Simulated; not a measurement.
**YbS in the rock-salt structure: parallel and opposed starts**

Several magnetic starts are tried on YbS in the rock-salt structure.

Program: an electronic-structure code. Level of theory: PBE with U = 5.4 eV on Yb f, ortho-atomic projectors; plane waves, U on orthogonalised atomic orbitals unless named otherwise, collinear spin, no spin–orbit coupling. Results are calculated unless marked as measured.

**1. Set-up**

Symmetry: Fm-3m, No. 225, cubic system. Conventional cell: a = 5.708 Å, b = 5.708 Å, c = 5.708 Å, α = 90.00°, β = 90.00°, γ = 90.00°. Nearest to Yb lie 6 S at 2.85 Å. Nearest to S lie 6 Yb at 2.85 Å. rocksalt prototype, lattice guessed from radii. Farther neighbours and most contacts between anions are not listed.

This cell was built for the study (rocksalt prototype, lattice guessed from radii), not taken from an experiment; the compound need not form in this structure.

Open 4f shells have many stationary orbital fillings and no spin–orbit coupling acts here, so energy differences of a few meV can stem from the filling and not from the order.

The cell was relaxed beforehand under PBE with U = 6 eV on Yb f, ortho-atomic projectors, from parallel moments.

**2. Which atoms carry moments**

One run in the crystal's own cell, under PBE with U = 5.4 eV on Yb f, ortho-atomic projectors, shows which elements keep a moment. Transition or f elements with 0.3 μB or more enter the spin model; moments induced on other atoms do not.

The input, input.yaml:

```yaml
crystal:
  lattice:
    - [0.0, 2.85396087, 2.85396087]
    - [2.85396087, 0.0, 2.85396087]
    - [2.85396087, 2.85396087, 0.0]
  atoms:
    - { symbol: Yb, position: [0.0, 0.0, 0.0], spin: 1.0 }
    - { symbol: S, position: [0.5, 0.5, 0.5] }
magnetization:
  spin_polarized: true
kpoints:
  mp_grid: { grid: [8, 8, 8] }
hamiltonian:
  xc: pbe
  hubbard:
    sites: [{ species: Yb, l: f, u_eff: 5.4 }]
    projectors: ortho-atomic
scf:
  occupations: { method: fermi_dirac, width: 0.05 }
output:
  eigenvalues: true
```

Started as:

```sh
$ dft run input.yaml --threads 4 --pin off --max-ram 8192MiB --backend cpu --events-out ev --progress --plain --runs-dir out
```

Numbers of over 12 decimals in the logs are rounded to 6 here.

The log of the run:

```text
Engine: dft, aarch64-unknown-linux-gnu
Pseudopotentials: kind: paw
Pseudopotential: Yb, paw, valence charge 24, recommended cutoff 420 eV (normal), Yb.paw
Pseudopotential: S, paw, valence charge 6, recommended cutoff 420 eV (normal), S.paw
Functional definition: PBE
  parameter kappa = 0.804
  parameter beta = 0.066725
  exchange = pbe_x(kappa = kappa, mu = beta*pi^2/3)
  correlation = pbe_c(beta = beta)
Crystal: 2 atoms, lattice volume = 46.492 Å³
Basis set: ecut = 420 eV, 893 PW (Γ)
Bands: 22, of which v1, the nominal top of the filled ones, is band 15 counted from 1 (14 counted from 0)
Symmetry: 48 space group operations
Space group: Fm-3m (ITA 225), of the structure as read, at distance tolerance 3.6e-5 Å
Magnetic group: BNS 225.116 (UNI 1618), of the structure as read, at distance tolerance 3.6e-5 Å
k-points: 29 of 512
Non-local potential: Yb, projectors of the file, l = 0: 3, l = 1: 2, l = 2: 2, l = 3: 3
Non-local potential: S, projectors of the file, l = 0: 2, l = 1: 2, l = 2: 2
PAW form: soft (Blöchl's): semilocal exchange-correlation on the pseudo side does not see the compensation charge
PAW one-centre angular grid: Yb, 590 points (default); XC on 64 Gauss nodes
PAW one-centre angular grid: S, 110 points (default); XC on 64 Gauss nodes
Initial density: superposition of atomic densities (chi_scale 0.1, normalization cell)
Initial wavefunctions: pseudopotential atomic-orbital guess
Functional: x = pbe(κ = 0.804, μ = 0.219515), c = pbe(β = 0.066725)
SCF iter   1: F=—  HF=-14699.820112 eV  |F-HF|=—  |Δ(HF+E_count)|=         —  Δρ=4.80e-2 (↑4.80e-2 ↓1.64e-2)  dr2=2.09e0  dr2_m=1.89e-1  M=0.685 μB ∫|m|=0.692 μB  β_m=0.30  ethr=3.10e-3  ⟨swp⟩=5.4  Hψ=6280  notcnv=0  defer=1
preconditioner: auto → Kerker (q_TF=auto, 2.536 Å⁻¹)  [metal: Δε(μ)=0.027 eV  Ē_g=13.281 eV  σ=0.050 eV  W_gap=0.13  n_scr=14 (ndim 8)  ℏωp=28.8 eV  f_vac=0.000  D(μ)=1.52/eV (n_scr^D=14)]
spin=Collinear: Kerker preconditioning applied to the charge; magnetization (m = ρ↑ − ρ↓) channel mixes plain (no charge-response kernel on spin).
SCF iter   2: F=—  HF=-14699.700313 eV  |F-HF|=—  |Δ(HF+E_count)|=   1.20e-1  Δρ=3.00e-2 (↑3.00e-2 ↓1.28e-2)  dr2=8.89e-1  dr2_m=1.06e-1  M=0.675 μB ∫|m|=0.679 μB  β_m=0.46  ethr=3.10e-3  ⟨swp⟩=2.1  Hψ=2451  notcnv=0
SCF iter   3: F=—  HF=-14699.393835 eV  |F-HF|=—  |Δ(HF+E_count)|=   3.06e-1  Δρ=1.73e-2 (↑1.45e-2 ↓1.73e-2)  dr2=5.55e-1  dr2_m=9.78e-4  M=0.763 μB ∫|m|=0.773 μB  β_m=0.42  ethr=2.96e-3  ⟨swp⟩=2.8  Hψ=2429  notcnv=0
SCF iter   4: F=—  HF=-14699.355527 eV  |F-HF|=—  |Δ(HF+E_count)|=   3.83e-2  Δρ=7.96e-3 (↑3.95e-3 ↓7.96e-3)  dr2=7.30e-2  dr2_m=5.05e-3  M=0.752 μB ∫|m|=0.761 μB  β_m=0.71  ethr=1.85e-3  ⟨swp⟩=2.6  Hψ=2249  notcnv=0
[...]
iter 5 did not close the SCF: its close was put off for a magnetic moment that had not settled (scf_convergence_deferred on its scf_iter line)
SCF iter   5: F=-14700.973834 eV  HF=-14700.973834 eV  |F-HF|=1.84e-9  |Δ(HF+E_count)|=   3.11e-9  Δρ=1.29e-6 (↑8.68e-7 ↓1.29e-6)  dr2=1.16e-9  dr2_m=2.86e-10  M=-0.000 μB ∫|m|=0.000 μB  β_m=0.66  ethr=4.41e-11  ⟨swp⟩=1.3  Hψ=3622  notcnv=0
SCF iter   6: F=-14700.973834 eV  HF=-14700.973834 eV  |F-HF|=1.95e-10  |Δ(HF+E_count)|=   2.16e-9  Δρ=5.11e-7 (↑4.36e-7 ↓5.11e-7)  dr2=4.47e-10  dr2_m=2.34e-11  M=-0.000 μB ∫|m|=0.000 μB  ethr=3.85e-12  ⟨swp⟩=1.7  Hψ=3827  notcnv=0
SCF 1 converged in 6 iterations: F = -14700.973834 eV  dr2 = 4.47e-10
[...]
SCF converged after 25 iterations (19 of them in the search for the orbital order of the open f shells)
Stability not told: four more passes, on both sides of the state, did not bear out a value that the check read (what they give back stands 5.0e-1 off what the trial steps together say and has a step dependence of 3.1e-4, where 8.8e-2 is allowed for the two together; they point to 9.4e-1, and to 4.3e-1 with those two taken off, where more than the noise floor of 4.7e-5 is asked); the value that it reports is 7.0e-1: no lower mode is shown, and none is ruled out
Magnetization: -0.0000 μB (15.0000 up, 15.0000 down)
Absolute magnetization: 0.0000 μB (∫|ρ↑−ρ↓|, with the PAW one-centre terms)
Spin contamination: 0.0000 ħ² per cell (⟨S²⟩ above its minimum at these occupations)
Per-site moments (μB) at R_I (Å): [(2.813537122680894e-7, 1.177258858875), (7.840546921913711e-7, 1.177258858875)]
Free energy (F): -14700.973834 eV
Harris-Foulkes:  -14700.973834 eV  (|F-HF|=1.95e-10)
Internal energy: -14700.973827 eV  (E = F + TS)
E sigma→0 (E₀):  -14700.973830 eV
Entropy (-TS):   -0.000007 eV (-0.004 meV/atom)
Fermi energy:    11.062427 eV
--- Per-component energies (eV) ---
  E_band       = 36.288358
  E_kinetic    = 460.825057
  E_local      = -6403.390344  (includes V_loc(G=0)·N_el)
  E_nonlocal   = 590.920470
  E_hartree    = 2807.944063
  E_xc         = -260.767122
  E_vxc        = -291.320203  (∫ρ·V_xc dr)
  E_hubbard    = 0.184613  (on-site DFT+U / exact-exchange correction)
  E_vhub       = -37.245165  (the Hubbard potential's part of the band-sum identity)
  E_paw        = -7961.483612  (= ΣΔE_a)
  E_vpaw       = 100.611107  (= ΣTr[D̂ρ^β])
  E_aug_tail   = 0.000004  (compensation charges beyond the density's cutoff)
  E_ewald      = -3935.206957
  E_smearing   = -0.000007  (= −TS)
  E_closure    = -0.000000  (closes the sum)
  Σ components = -14700.973834   (vs F -14700.973834, Δ=0.00e0)
--- Band table (eV; the first three rows and the last of 58) ---
  k-point 0 ↑: bands = [... 11 lower, 10.0768, 10.6739, 10.6739, 10.6739, 12.8095, 13.6416, 13.6416, 13.6416, ... 3 higher]
  k-point 1 ↑: bands = [... 11 lower, 10.0773, 10.4025, 10.5053, 10.5053, 13.3550, 13.9532, 13.9532, 14.0167, ... 3 higher]
  k-point 2 ↑: bands = [... 11 lower, 10.0786, 10.1755, 10.2495, 10.2495, 13.6817, 14.7644, 14.7644, 15.5014, ... 3 higher]
  k-point 28 ↓: bands = [... 11 lower, 10.0328, 10.0563, 10.0644, 10.1368, 14.4306, 14.4306, 15.3458, 17.1912, ... 3 higher]
Occupation matrices written to <dir>
```

Wall time 14 s (4 threads of Arm Neoverse V1, shared host); peak memory 0.36 GiB; 50 s of CPU time.

No atom keeps a moment above 0.05 μB.

The run ends non-magnetic; no element reaches 0.3 μB.

**3. Parallel start**

The parallel start is run again with a narrower occupation width, which is kinder to small moments.

Edit input.yaml of step 2 so:

```diff
@@ -18,3 +18,3 @@
 scf:
-  occupations: { method: fermi_dirac, width: 0.05 }
+  occupations: { method: fermi_dirac, width: 0.04 }
 output:
```

The log of the run:

```text
[...]
Crystal: 2 atoms, lattice volume = 46.492 Å³
Basis set: ecut = 420 eV, 893 PW (Γ)
Bands: 22, of which v1, the nominal top of the filled ones, is band 15 counted from 1 (14 counted from 0)
[... 1 set-up line left out ...]
[...]
k-points: 29 of 512
[...]
SCF iter   1: F=—  HF=-14699.812144 eV  |F-HF|=—  |Δ(HF+E_count)|=         —  Δρ=4.80e-2 (↑4.80e-2 ↓1.65e-2)  dr2=2.09e0  dr2_m=1.88e-1  M=0.689 μB ∫|m|=0.694 μB  β_m=0.30  ethr=3.10e-3  ⟨swp⟩=5.4  Hψ=6301  notcnv=0
[...]
SCF iter   8: F=-14700.973833 eV  HF=-14700.973833 eV  |F-HF|=5.46e-12  |Δ(HF+E_count)|=  2.38e-10  Δρ=5.62e-8 (↑5.62e-8 ↓2.75e-8)  dr2=8.18e-13  dr2_m=7.00e-13  M=0.000 μB ∫|m|=0.000 μB  ethr=1.00e-12  ⟨swp⟩=1.1  Hψ=3032  notcnv=0
SCF 1 converged in 8 iterations: F = -14700.973833 eV  dr2 = 8.18e-13
[...]
SCF converged after 26 iterations (18 of them in the search for the orbital order of the open f shells)
[...]
Magnetization: 0.0000 μB (15.0000 up, 15.0000 down)
Absolute magnetization: 0.0000 μB (∫|ρ↑−ρ↓|, with the PAW one-centre terms)
[...]
Per-site moments (μB) at R_I (Å): [(-2.9563506712971184e-8, 1.177258858875), (-4.868074398510217e-7, 1.177258858875)]
Free energy (F): -14700.973833 eV
[...]
Internal energy: -14700.973832 eV  (E = F + TS)
E sigma→0 (E₀):  -14700.973833 eV
Entropy (-TS):   -0.000001 eV (-0.000 meV/atom)
Fermi energy:    11.055921 eV
[...]
--- Band table (eV; the first three rows and the last of 58) ---
  k-point 0 ↑: bands = [... 11 lower, 10.0768, 10.6740, 10.6740, 10.6740, 12.8095, 13.6416, 13.6416, 13.6416, ... 3 higher]
  k-point 1 ↑: bands = [... 11 lower, 10.0773, 10.4025, 10.5053, 10.5053, 13.3550, 13.9532, 13.9532, 14.0167, ... 3 higher]
  k-point 2 ↑: bands = [... 11 lower, 10.0786, 10.1755, 10.2496, 10.2496, 13.6817, 14.7644, 14.7644, 15.5014, ... 3 higher]
  k-point 28 ↓: bands = [... 11 lower, 10.0328, 10.0563, 10.0644, 10.1368, 14.4306, 14.4306, 15.3458, 17.1912, ... 3 higher]
Occupation matrices written to <dir>
```

Elapsed: 15 s, on 4 threads; peak memory 0.36 GiB.

No atom keeps a moment above 0.05 μB.

The run ends non-magnetic.

**4. Compensated q=(0,1/2,1/2) +− start**

Some crystals lose a parallel moment but keep an opposed one, so this pattern is tried.

input.yaml, the sections that differ from step 3:

```yaml
crystal:
  lattice:
    - [0.0, 2.85396087, 2.85396087]
    - [5.70792174, 0.0, 5.70792174]
    - [5.70792174, 2.85396087, 2.85396087]
  atoms:
    - { symbol: Yb, position: [0.0, 0.0, 0.0], spin: 1.0 }
    - { symbol: Yb, position: [0.0, 0.5, 0.0], spin: -1.0 }
    - { symbol: S, position: [0.5, 0.0, 0.5] }
    - { symbol: S, position: [0.5, 0.5, 0.5] }
output:
  eigenvalues: true
  write_density: true
  write_potential: true
  elf: true
  volumetric_format: npy
# magnetization, kpoints, hamiltonian, scf: as in step 3
```

The log of the run:

```text
[...]
Crystal: 4 atoms, lattice volume = 92.983 Å³
Basis set: ecut = 420 eV, 1827 PW (Γ)
Bands: 39, of which v1, the nominal top of the filled ones, is band 30 counted from 1 (29 counted from 0)
Symmetry: 16 space group operations
[...]
k-points: 75 of 512
[...]
k-point 1 ↑: bands = [... 26 lower, 10.3080, 10.4019, 10.5047, 10.5048, 12.0163, 13.3549, 13.9530, 13.9531, ... 5 higher]
  k-point 2 ↑: bands = [... 26 lower, 10.1749, 10.1919, 10.2490, 10.2490, 13.1956, 13.6816, 14.7643, 14.7643, ... 5 higher]
  k-point 74 ↓: bands = [... 26 lower, 10.0637, 10.0638, 10.1362, 10.1362, 14.4304, 14.4304, 14.4305, 14.4305, ... 5 higher]
Occupation matrices written to <dir>
[key lines of the parts left out:]
SCF converged after 42 iterations (34 of them in the search for the orbital order of the open f shells)
Magnetization: -0.0000 μB (30.0000 up, 30.0000 down)
Free energy (F): -29401.948013 eV
Fermi energy:    11.062136 eV
```

It took 3.2 min on 4 threads; peak memory 0.91 GiB; 12 min of CPU time.

No atom keeps a moment above 0.05 μB.

The run ends non-magnetic.

**5. Compensated q=(0,0,1/2) +− start**

Some crystals lose a parallel moment but keep an opposed one, so this pattern is tried.

This run holds the same structure in another cell (b 8.072 → 4.036 Å, c 6.991 → 8.072 Å, α 30.0 → 60.0°, β 54.7 → 60.0°).

input.yaml, the sections that differ from step 4:

```yaml
crystal:
  lattice:
    - [0.0, 2.85396087, 2.85396087]
    - [2.85396087, 0.0, 2.85396087]
    - [5.70792174, 5.70792174, 0.0]
  atoms:
    - { symbol: Yb, position: [0.0, 0.0, 0.0], spin: 1.0 }
    - { symbol: Yb, position: [0.0, 0.0, 0.5], spin: -1.0 }
    - { symbol: S, position: [0.5, 0.5, 0.25] }
    - { symbol: S, position: [0.5, 0.5, 0.75] }
kpoints:
  mp_grid: { grid: [8, 8, 4] }
output:
  eigenvalues: true
# magnetization, hamiltonian, scf: as in step 4
```

The log of the run:

```text
[...]
Crystal: 4 atoms, lattice volume = 92.983 Å³
Basis set: ecut = 420 eV, 1805 PW (Γ)
Bands: 39, of which v1, the nominal top of the filled ones, is band 30 counted from 1 (29 counted from 0)
Symmetry: 12 space group operations
[...]
k-points: 35 of 256
[...]
k-point 1 ↑: bands = [... 26 lower, 10.0964, 10.4024, 10.5052, 10.5052, 13.3550, 13.9532, 13.9532, 14.0167, ... 5 higher]
  k-point 2 ↑: bands = [... 26 lower, 10.2494, 10.2494, 10.2496, 10.2496, 13.6817, 13.6817, 14.7644, 14.7644, ... 5 higher]
  k-point 34 ↓: bands = [... 26 lower, 10.0740, 10.0742, 10.1244, 10.1244, 14.5868, 14.5868, 14.7189, 14.7189, ... 5 higher]
Occupation matrices written to <dir>
[key lines of the parts left out:]
SCF converged after 43 iterations (34 of them in the search for the orbital order of the open f shells)
Magnetization: -0.0000 μB (30.0000 up, 30.0000 down)
Free energy (F): -29401.947666 eV
Fermi energy:    11.055889 eV
```

Wall time 1.8 min (4 threads); peak memory 0.6 GiB; 6.8 min of CPU time.

No atom keeps a moment above 0.05 μB.

The run ends non-magnetic.

**6. What came out**

- start “parallel +”: non-magnetic
- start “compensated q=(0,1/2,1/2) +−”: non-magnetic
- start “compensated q=(0,0,1/2) +−”: non-magnetic

**Reading.** YbS in the rock-salt structure keeps no moment at this level from any start that finished. In an undistorted cell degenerate orbitals stay equally filled, which can quench a moment that a distorted cell would keep. Open 4f shells have many stationary orbital fillings and no spin–orbit coupling acts here, so energy differences of a few meV can stem from the filling and not from the order. The cell was built from a prototype and relaxed; a distortion that needs a larger cell, or another structure that the compound may prefer, is not captured.

[Logs and program files are shortened in this print: banners, set-up blocks, solver, clock and traceback lines can be left out without a mark of their own.]

[Logs are printed without paths, hosts, clocks, repeated set-up lines and the standing remarks that a program may print on its own settings, such as how far it seeks lower states.]

[Hosts, paths, dates, database ids (printed as entryN), source tags and the programs' standing remarks are cut or masked in the printed files.]

[Where a cell is said to come from a database of computed structures, the database is the Materials Project.]
